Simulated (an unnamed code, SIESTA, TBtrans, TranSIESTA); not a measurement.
# Transport through Pd(111) with the stacking steps - - - -

Which level of theory is enough for the transmission of Pd(111) with the stacking steps - - - -? The current runs along the third cell vector; the first and last atoms are layers of the leads.

Calculated with SIESTA 5.4.2, TranSIESTA 5.4.2, TBtrans 5.4.2 and the unnamed code; PBE, numerical atomic orbitals (DZP), PseudoDojo norm-conserving files converted to PSML; other levels are named step by step, in the first sound run; inputs show where later runs differ.

In doubt: a PseudoDojo file used here is known to give poor structures and forces, which bears on pressures, cells, forces and phonons.

## (1) The structure

The cell holds 17 atoms: 17 Pd. Cell: a = 2.786 Å, b = 2.786 Å, c = 38.671 Å, α = 90.0°, β = 90.0°, γ = 60.0°. Regions: left electrode layer, 3 atoms (3 Pd); scattering region, 11 atoms (11 Pd); right electrode layer, 3 atoms (3 Pd). The structure's axis is c.

Structure file:

```
Pd
1.0
     2.78600    0.00000    0.00000
     1.39300    2.41275    0.00000
     0.00000    0.00000   38.67092
Pd
17
Cartesian
  0.0000 0.0000 1.1374
  1.3930 0.8042 3.4121
  2.7860 1.6085 5.6869
  0.0000 0.0000 7.9617
  1.3930 0.8042 10.2364
  2.7860 1.6085 12.5112
  1.3930 0.8042 14.7859
  0.0000 0.0000 17.0607
  2.7860 1.6085 19.3355
  1.3930 0.8042 21.6102
  2.7860 1.6085 23.8850
  0.0000 0.0000 26.1597
  1.3930 0.8042 28.4345
  2.7860 1.6085 30.7093
  0.0000 0.0000 32.9840
  1.3930 0.8042 35.2588
  2.7860 1.6085 37.5335
```

## (2) Bulk run of the lead

First the electrode alone: a periodic run of one principal layer, saved for the self-energies. Its Fermi level is the reference for all that follows.

ELEC.fdf reads:

```
SystemLabel ELEC
NumberOfAtoms 3
NumberOfSpecies 1
%block ChemicalSpeciesLabel
  1 46 Pd
%endblock ChemicalSpeciesLabel
LatticeConstant 1.0 Ang
%block LatticeVectors
  2.786001 0.000000 0.000000
  1.393000 2.412747 0.000000
  0.000000 0.000000 6.824280
%endblock LatticeVectors
AtomicCoordinatesFormat Ang
%block AtomicCoordinatesAndAtomicSpecies
  0.000000 0.000000 1.137380 1
  1.393000 0.804249 3.412140 1
  2.786001 1.608498 5.686900 1
%endblock AtomicCoordinatesAndAtomicSpecies
XC.Functional GGA
XC.Authors PBE
PAO.BasisSize DZP
PAO.EnergyShift 0.01 Ry
PAO.SplitNorm 0.15
Mesh.Cutoff 300 Ry
ElectronicTemperature 300 K
Spin non-polarized
MaxSCFIterations 200
SCF.MustConverge true
SCF.DM.Tolerance 0.0001
SCF.H.Tolerance 0.001 eV
SCF.Mixer.Method Pulay
SCF.Mixer.Weight 0.05
SCF.Mixer.History 10
WriteMullikenPop 1
%block kgrid.MonkhorstPack
  10 0 0 0.0
  0 10 0 0.0
  0 0 14 0.0
%endblock kgrid.MonkhorstPack
Diag.ParallelOverK true
TS.HS.Save true
TS.DE.Save true
```

Started as:

```console
> OMP_NUM_THREADS=1 mpirun -n 4 siesta ELEC.fdf > dzp.lead.out
```

Log:

```text
[set-up: chosen lines alone; mixer, timer, moment and ruler lines and repeats of a warning are left out throughout]
                           *  WELCOME TO SIESTA  *
reinit: Reading from file ELEC.fdf
reinit: System Label: ELEC
Semicore shell(s) with  8 electrons included in the valence for Pd
%block PAO.Basis                 # Define Basis set
# WARNING: This information might be incomplete!
Pd                    5                    # Species label, number of l-shells
 n=4   0   1                         # n, l, Nzeta
   2.568
   1.000
 n=5   0   2                         # n, l, Nzeta
   7.504      5.540
   1.000      1.000
 n=4   1   1                         # n, l, Nzeta
   2.914
   1.000
 n=5   1   1                         # n, l, Nzeta
   7.504
   1.000
 n=4   2   2                         # n, l, Nzeta
   4.908      3.224
   1.000      1.000
%endblock PAO.Basis
siesta: System type = bulk
initatomlists: Number of atoms, orbitals, and projectors:      3    57    54
redata: Spin configuration                          = none
redata: Mesh Cutoff                                 =   300.0000 Ry
redata: Max. number of SCF Iter                     =      200
Total number of electrons:    54.000000
siesta: k-grid: Number of k-points = 760
Attempting to read DM from file... Failed...
InitMesh: MESH = 30 x 30 x 72 = 64800
InitMesh: Mesh cutoff (required, used) =   300.000   307.647 Ry
[...]
iscf     Eharris(eV)        E_KS(eV)     FreeEng(eV)     dDmax    Ef(eV) dHmax(eV)
   scf:    1   -11043.822551   -11057.006564   -11057.020491  0.466799 -4.830338  2.651749
   scf:    2   -11057.279041   -11057.145696   -11057.159718  0.017934 -4.917323  2.316602
   scf:    3   -11057.750717   -11057.587485   -11057.602743  0.120568 -5.520230  0.020964
   scf:    4   -11057.587573   -11057.587562   -11057.602914  0.002097 -5.517537  0.024881
   scf:    5   -11057.587169   -11057.587368   -11057.602999  0.001502 -5.534714  0.002338
   scf:    6   -11057.587329   -11057.587354   -11057.602987  0.000699 -5.532113  0.014053
   scf:    7   -11057.587351   -11057.587355   -11057.603000  0.000566 -5.535559  0.002751
   scf:    8   -11057.587356   -11057.587356   -11057.602999  0.000130 -5.534805  0.005390
   scf:    9   -11057.587353   -11057.587355   -11057.603001  0.000260 -5.536613  0.000111
mix: Pulay -- inversion failed, > SVD [rank/size] 4 / 8
   scf:   10   -11057.587355   -11057.587355   -11057.603001  0.000006 -5.536642  0.000002
SCF Convergence by DM+H criterion
max |DM_out - DM_in|         :     0.0000058419
max |H_out - H_in|      (eV) :     0.0000022536
SCF cycle converged after 10 iterations
[...]
siesta: E_KS(eV) =           -11057.5874
[...]
Max    0.000001    constrained
[...]
siesta: Final energy (eV):
siesta:  Band Struct. =   -1772.192096
siesta:       Kinetic =    3703.167175
siesta:       Hartree =    2155.669527
siesta:         Edftu =       0.000000
siesta:       Eso     =       0.000000
siesta:    Ext. field =       0.000000
siesta:         Exch. =   -1627.857850
siesta:         Corr. =     -97.881818
siesta:     Bulk bias =       0.000000
siesta:   Exch.-corr. =   -1725.739668
siesta:  Ion-electron =   -8359.874570
siesta:       Ion-ion =   -6830.809819
siesta:       Ekinion =       0.000000
siesta: D3 dispersion =       0.000000
siesta:         Total =  -11057.587355
siesta:         Fermi =      -5.536642
[...]
WARNING: BASIS_ENTHALPY and BASIS_HARRIS_ENTHALPY files are deprecated. They will be removed in future releases.
[...]
Mulliken Atomic Populations:
Atom #   charge [q] valence [e]  Species
     1    -0.000000   18.000000  Pd
     2     0.000000   18.000000  Pd
     3     0.000000   18.000000  Pd
--------------------
 Total    -0.000000
[...]
Job completed
Job completed
```

It took 7.5 s on 4 MPI ranks of INTEL XEON PLATINUM 8581C at 2.30GHz (Emerald Rapids), shared host; peak memory 0.71 GiB.

Numbers from this step:

| Property | Result |
| --- | --- |
| free energy | -11057.6030 eV |
| Fermi energy | -5.537 eV |
| orbitals | 57 |
| largest coupling past the next principal layer | 0 eV |

SIESTA lists orbital radii in bohr. The longest on the lead's atoms, 7.50 bohr, is 3.97 Å, so two such orbitals overlap up to 7.94 Å; the nearest atoms of layers two apart are 9.24 Å apart. The projectors of the pseudopotentials let the Hamiltonian reach a little farther than the overlap.

A principal layer may touch only the next one. The stored Hamiltonian has no element past the next layer.

## (3) Self-consistent junction, 0 V, case PBE, DZP

This step: PBE, numerical atomic orbitals (DZP), PseudoDojo norm-conserving files converted to PSML; open system by non-equilibrium Green functions (TranSIESTA 5.4.2).

Now the junction itself. A periodic cycle gives a start, then the density is found from Green functions with open boundaries, summed on a complex contour that starts below the deepest valence shell.

DEV.fdf reads:

```
SystemLabel DEV
NumberOfAtoms 17
NumberOfSpecies 1
%block ChemicalSpeciesLabel
  1 46 Pd
%endblock ChemicalSpeciesLabel
LatticeConstant 1.0 Ang
%block LatticeVectors
  2.786001 0.000000 0.000000
  1.393000 2.412747 0.000000
  0.000000 0.000000 38.670921
%endblock LatticeVectors
AtomicCoordinatesFormat Ang
%block AtomicCoordinatesAndAtomicSpecies
  0.000000 0.000000 1.137380 1
  1.393000 0.804249 3.412140 1
  2.786001 1.608498 5.686900 1
  0.000000 0.000000 7.961660 1
  1.393000 0.804249 10.236420 1
  2.786001 1.608498 12.511180 1
  1.393000 0.804249 14.785940 1
  0.000000 0.000000 17.060700 1
  2.786001 1.608498 19.335461 1
  1.393000 0.804249 21.610221 1
  2.786001 1.608498 23.884981 1
  0.000000 0.000000 26.159741 1
  1.393000 0.804249 28.434501 1
  2.786001 1.608498 30.709261 1
  0.000000 0.000000 32.984021 1
  1.393000 0.804249 35.258781 1
  2.786001 1.608498 37.533541 1
%endblock AtomicCoordinatesAndAtomicSpecies
XC.Functional GGA
XC.Authors PBE
PAO.BasisSize DZP
PAO.EnergyShift 0.01 Ry
PAO.SplitNorm 0.15
Mesh.Cutoff 300 Ry
ElectronicTemperature 300 K
Spin non-polarized
MaxSCFIterations 200
SCF.MustConverge true
SCF.DM.Tolerance 0.002
SCF.H.Tolerance 0.03 eV
TS.SCF.DM.Tolerance 0.0001
TS.SCF.H.Tolerance 2.205e-04 Ry
SCF.Mixer.Method Pulay
SCF.Mixer.Weight 0.05
SCF.Mixer.History 10
WriteMullikenPop 1
%block kgrid.MonkhorstPack
  10 0 0 0.0
  0 10 0 0.0
  0 0 2 0.0
%endblock kgrid.MonkhorstPack
%block TS.Elecs
  Left
  Right
%endblock TS.Elecs
%block TS.Elec.Left
  HS ELEC.TSHS
  DM-init bulk
  chemical-potential Left
  semi-inf-direction -A3
  electrode-position 1
  bulk true
  Eta 0.0001 eV
  Out-of-core true
  tbt.Out-of-core false
%endblock TS.Elec.Left
%block TS.Elec.Right
  HS ELEC.TSHS
  DM-init bulk
  chemical-potential Right
  semi-inf-direction +A3
  electrode-position end -1
  bulk true
  Eta 0.0001 eV
  Out-of-core true
  tbt.Out-of-core false
%endblock TS.Elec.Right
%block TS.ChemPots
  Left
  Right
%endblock TS.ChemPots
%block TS.ChemPot.Left
  mu V/2
  contour.eq
    begin
      C-Left
      T-Left
    end
%endblock TS.ChemPot.Left
%block TS.Contour.C-Left
  part circle
  from -110.0 eV + V/2 to -10 kT + V/2
  points 40
  method g-legendre
%endblock TS.Contour.C-Left
%block TS.Contour.T-Left
  part tail
  from prev to inf
  points 10
  method g-fermi
%endblock TS.Contour.T-Left
%block TS.ChemPot.Right
  mu -V/2
  contour.eq
    begin
      C-Right
      T-Right
    end
%endblock TS.ChemPot.Right
%block TS.Contour.C-Right
  part circle
  from -110.0 eV - V/2 to -10 kT - V/2
  points 40
  method g-legendre
%endblock TS.Contour.C-Right
%block TS.Contour.T-Right
  part tail
  from prev to inf
  points 10
  method g-fermi
%endblock TS.Contour.T-Right
TS.Elecs.Neglect.Principal true
TS.Contours.Eq.Pole 2.5 eV
%block TS.Contours.nEq
  neq
%endblock TS.Contours.nEq
%block TS.Contour.nEq.neq
  part line
  from -|V|/2 - 5 kT to |V|/2 + 5 kT
  delta 0.02 eV
  method mid-rule
%endblock TS.Contour.nEq.neq
Diag.ParallelOverK true
SaveElectrostaticPotential true
DM.UseSaveDM true
SolutionMethod transiesta
TS.Voltage 0 eV
TS.SCF.dQ.Converge false
TS.Contours.nEq.Eta 0.005 eV
```

Started as:

```console
> OMP_NUM_THREADS=1 mpirun -n 4 siesta DEV.fdf > dzp.scf0.out
```

Log:

```text
[set-up: chosen lines alone; mixer, timer, moment and ruler lines and repeats of a warning are left out throughout]
                           *  WELCOME TO SIESTA  *
reinit: Reading from file DEV.fdf
reinit: System Label: DEV
Semicore shell(s) with  8 electrons included in the valence for Pd
# WARNING: This information might be incomplete!
siesta: System type = bulk
initatomlists: Number of atoms, orbitals, and projectors:     17   323   306
redata: Spin configuration                          = none
redata: Mesh Cutoff                                 =   300.0000 Ry
redata: Max. number of SCF Iter                     =      200
Total number of electrons:   306.000000
siesta: k-grid: Number of k-points = 116
Electrode: Left has very few k-points in the semi-infinite direction, at least 20 is recommended.
ts: Voltage                                         =    0.0000 Volts
ts: Electronic temperature                          =  300.000000 K
ts: Solution method                                 =    BTD
ts:           >> Electrodes <<
ts: >> Left
ts:   Semi-infinite direction for electrode         = negative wrt. E3
ts:   Chemical shift                                =    0.000000 eV
ts:   Electronic temperature                        =  300.000000 K
ts:   Bulk H, S in electrode region                 =    T
ts: >> Right
ts:   Semi-infinite direction for electrode         = positive wrt. E3
ts:   Chemical shift                                =    0.000000 eV
ts:   Electronic temperature                        =  300.000000 K
ts:   Bulk H, S in electrode region                 =    T
ts:            >> Residual contour <<
ts:    Number of poles                              =   16
ts:          >> Equilibrium contour <<
 Left principal cell is perfect!
 Right principal cell is perfect!
Attempting to read DM, EDM from TSDE file... Failed...
Attempting to read DM from file... Failed...
transiesta: Initialization run using siesta
InitMesh: MESH = 30 x 30 x 432 = 388800
InitMesh: Mesh cutoff (required, used) =   300.000   344.906 Ry
[...]
iscf     Eharris(eV)        E_KS(eV)     FreeEng(eV)     dDmax    Ef(eV) dHmax(eV)
   scf:    1   -62581.096088   -62656.147716   -62656.233639  0.466746 -4.831880  6.411254
   scf:    2   -61717.665455   -62348.113880   -62348.187610  0.116973 -4.759355353.061040
   scf:    3   -62759.983484   -62619.849850   -62619.935282  0.066898 -4.900451124.125101
   scf:    4   -62624.554391   -62622.374917   -62622.460302  0.010008 -4.939789120.520711
   scf:    5   -62646.372815   -62657.287804   -62657.376870  0.064990 -5.200771 13.119165
   scf:    6   -62607.776492   -62640.454375   -62640.544064  0.071591 -5.607373 85.856602
   scf:    7   -62610.983866   -62632.174393   -62632.263329  0.047893 -5.832931 99.820525
   scf:    8   -62640.777951   -62636.572763   -62636.662106  0.002775 -5.828378 91.448323
   scf:    9   -62663.247840   -62652.084543   -62652.175302  0.015507 -5.790783 50.960398
   scf:   10   -62661.405927   -62659.398171   -62659.490191  0.013542 -5.794602  7.998307
   scf:   11   -62659.616577   -62659.585824   -62659.678055  0.002863 -5.793138  0.682253
   scf:   12   -62659.589405   -62659.588785   -62659.681051  0.001014 -5.788690  0.345537
[... 54 further cycles ...]
ts-scf:   42   -70267.375932   -70267.371854   -70267.371854  0.000578 -5.827102  0.025449
ts-q:         D        E1        C1        E2        C2         dQ
ts-q:   197.577    53.576     0.424    53.576     0.424  0.129E-02
ts-scf:   43   -70267.359817   -70267.365847   -70267.365847  0.000174 -5.827102  0.016272
ts-q:   197.577    53.576     0.424    53.576     0.424  0.133E-02
ts-scf:   44   -70267.346184   -70267.356011   -70267.356011  0.000770 -5.827102  0.019025
ts-q:   197.576    53.576     0.424    53.576     0.424  0.846E-03
ts-scf:   45   -70267.304857   -70267.330508   -70267.330508  0.000579 -5.827102  0.014607
ts-q:   197.576    53.576     0.424    53.576     0.424  0.106E-02
ts-scf:   46   -70267.384561   -70267.357503   -70267.357503  0.000588 -5.827102  0.012620
ts-q:   197.576    53.576     0.424    53.576     0.424  0.114E-02
ts-scf:   47   -70267.345655   -70267.351568   -70267.351568  0.000252 -5.827102  0.010050
ts-q:   197.576    53.576     0.424    53.576     0.424  0.856E-03
ts-scf:   48   -70267.334371   -70267.343012   -70267.343012  0.000482 -5.827102  0.001406
ts-q:   197.576    53.576     0.424    53.576     0.425  0.893E-03
ts-scf:   49   -70267.350537   -70267.346769   -70267.346769  0.000073 -5.827102  0.003523
ts-q:   197.576    53.576     0.424    53.576     0.425  0.817E-03
ts-scf:   50   -70267.340510   -70267.343651   -70267.343651  0.000104 -5.827102  0.001109
ts-q:   197.576    53.576     0.424    53.576     0.425  0.814E-03
ts-scf:   51   -70267.341457   -70267.342554   -70267.342554  0.000135 -5.827102  0.001591
ts-q:   197.576    53.576     0.424    53.576     0.425  0.798E-03
ts-scf:   52   -70267.336750   -70267.339654   -70267.339654  0.000165 -5.827102  0.002013
ts-q:   197.576    53.576     0.424    53.576     0.425  0.814E-03
ts-scf:   53   -70267.338465   -70267.339057   -70267.339057  0.000040 -5.827102  0.001627
SCF Convergence by DM+H criterion
max |DM_out - DM_in|         :     0.0000402079
max |H_out - H_in|      (eV) :     0.0016274350
     Q(TS) - Q(dev)          :     0.0008144086
SCF cycle converged after 53 iterations
[...]
siesta: E_KS(eV) =           -62659.6025
[...]
Max    0.070160    constrained
[...]
Max    0.070160    constrained
[...]
transiesta: Charge distribution, target =    306.00000
Total charge                  [Q]  :    306.00081
Device                        [D]  :    197.57605
Left                          [E1] :    53.57590
Left                 / device [C1] :     0.42436
Right                         [E2] :    53.57590
Right                / device [C2] :     0.42451
Other                         [O]  :      0.42410
Excess charge                [dQ]  :  8.14409E-04
[...]
siesta: Final energy (eV):
siesta:  Band Struct. =  -10131.743823
siesta:       Kinetic =   20985.697805
siesta:       Hartree =   12126.370699
siesta:         Edftu =       0.000000
siesta:       Eso     =       0.000000
siesta:    Ext. field =       0.000000
siesta:         Exch. =   -9224.669696
siesta:         Corr. =    -554.660960
siesta:     Bulk bias =       0.000000
siesta:   Exch.-corr. =   -9779.330657
siesta:  Ion-electron =  -47284.635716
siesta:       Ion-ion =  -38707.704650
siesta:       Ekinion =       0.000000
siesta: D3 dispersion =       0.000000
siesta:         Total =  -62659.602519
ts:         E-dN  =       0.000000
ts:     Band Stru =   -6565.507096
ts:       Kinetic =   13582.919470
ts:      Ion-elec =  -47489.593920
ts:         Total =  -70267.339057
siesta:         Fermi =      -5.827102
siesta: Atomic forces (eV/Ang):
siesta:      1   -0.000000   -0.000000   -0.000411
siesta:      2    0.000001   -0.000000   -0.016453
siesta:      3   -0.000014   -0.000009    0.013549
siesta:      4   -0.000002   -0.000001   -0.016641
siesta:      5    0.000005    0.000002   -0.069732
siesta:      6    0.000020    0.000011    0.000767
siesta:      7    0.000001   -0.000000    0.065592
siesta:      8    0.000000    0.000000   -0.000958
siesta:      9   -0.000001    0.000000   -0.066302
siesta:     10   -0.000020   -0.000011    0.001596
siesta:     11   -0.000004   -0.000002    0.070160
siesta:     12    0.000007    0.000004   -0.003713
siesta:     13   -0.000005   -0.000003    0.003469
siesta:     14    0.000010    0.000007    0.022691
siesta:     15    0.000003    0.000002   -0.017970
siesta:     16    0.000001    0.000000    0.014152
siesta:     17   -0.000001   -0.000000    0.000339
siesta: ----------------------------------------
siesta:    Tot    0.000001   -0.000000    0.000134
[...]
WARNING: BASIS_ENTHALPY and BASIS_HARRIS_ENTHALPY files are deprecated. They will be removed in future releases.
[...]
Mulliken Atomic Populations:
Atom #   charge [q] valence [e]  Species
     1     0.000000   18.000000  Pd
     2     0.000006   17.999994  Pd
     3    -0.000135   18.000135  Pd
     4    -0.000561   18.000561  Pd
     5    -0.000633   18.000633  Pd
     6     0.002223   17.997777  Pd
     7    -0.000366   18.000366  Pd
     8    -0.001731   18.001731  Pd
     9    -0.000567   18.000567  Pd
    10     0.002460   17.997540  Pd
    11    -0.000896   18.000896  Pd
    12    -0.000984   18.000984  Pd
    13     0.000605   17.999395  Pd
    14    -0.000033   18.000033  Pd
    15    -0.000186   18.000186  Pd
    16    -0.000018   18.000018  Pd
    17     0.000000   18.000000  Pd
--------------------
 Total    -0.000814
[...]
Job completed
Job completed
```

Run time: 5 min. Hardware: 4 MPI ranks; peak memory 1.1 GiB.

Numbers from this step:

```
orbitals                         : 323
excess charge of the open region : 8.14e-4 e
```

The open region is not held to a fixed charge; it ends 8.1e-4 electron over neutrality, which is small.

(Part 1 of 5 ends here.)

[Logs are printed without paths, hosts, clocks, repeated set-up lines and the standing remarks that a program may print on its own settings, such as how far it seeks lower states.]

[Hosts, paths, dates, database ids (printed as entryN), source tags and the programs' standing remarks are cut or masked in the printed files.]

[The hand estimate by Mott's formula is printed only where it lies within 25 % of the full integral.]
